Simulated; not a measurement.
Records of electronic-structure calculations.

4-layer 1T-CdI2 (AA) in a perpendicular field. The cell holds 12 atoms: 8 I and 4 Cd. Its edges and angles: a = 4.243 Å, b = 4.243 Å, c = 41.968 Å, α = 90.0°, β = 90.0°, γ = 120.0°. Regions: layer 1: 1T-CdI2, 3 atoms (2 I and 1 Cd); layer 2: 1T-CdI2, 3 atoms (2 I and 1 Cd); layer 3: 1T-CdI2, 3 atoms (2 I and 1 Cd); layer 4: 1T-CdI2, 3 atoms (2 I and 1 Cd). Vacuum lies along c. The calculation used plane-wave DFT, PBE-D3(BJ), built-in PAW (set soft_1); PAW set soft_1 (and 1 further level or step), with cutoff 420 eV, 12×12×1 k-mesh, smearing width 0.02585 eV, 4 layers, stack 4-layer 1T-CdI2 (AA), PAW set soft 1 in one of its runs. The gap without field is 2.33 eV, the ionisation energy, upper face is 6.24 eV and the electron affinity, upper face is 3.91 eV. The equivalent conductor thickness, atoms held is 21.8 Å. It took 6 runs, 17 min in all on 4 threads of Intel Xeon Platinum 8488C (Sapphire Rapids), shared host (the runs of this entry). The induced dipole equals that of a perfect conductor 21.81 Å thick, while the outer atoms lie 23.97 Å apart; an out-of-plane ε follows only once a thickness t is chosen, by 1 − 1/ε = 21.81 Å / t. The gap goes from 2.33 eV to 1.21 eV at 0.3 V/Å. The program's warnings: xc potential rough in thin density. Semilocal functionals give gaps that are too small, and excitons are not included. Spin-orbit coupling is left out, which matters for the bands of elements this heavy.

```xyz
12
Lattice="4.2427 0.0000 0.0000 -2.1214 3.6743 0.0000 0.0000 0.0000 41.9678" Properties=species:S:1:pos:R:3
I     2.1214    1.2248    9.0000
Cd    0.0000    0.0000   10.7370
I     0.0000    2.4495   12.4682
I     2.1214    1.2248   15.8394
Cd    0.0000    0.0000   17.5694
I     0.0000    2.4495   19.2994
I     2.1214    1.2248   22.6684
Cd    0.0000    0.0000   24.3984
I     0.0000    2.4495   26.1284
I     2.1214    1.2248   29.4996
Cd    0.0000    0.0000   31.2308
I     0.0000    2.4495   32.9678
```

[Logs are printed without paths, hosts, clocks, repeated set-up lines and the standing remarks that a program may print on its own settings, such as how far it seeks lower states.]

[Hosts, paths, dates, database ids (printed as entryN), source tags and the programs' standing remarks are cut or masked in the printed files.]

[Maps of the electrostatic potential energy from the program leave out the sawtooth potential of an applied field or a dipole correction, so their vacuum need not be flat; planar profiles and work functions include it.]
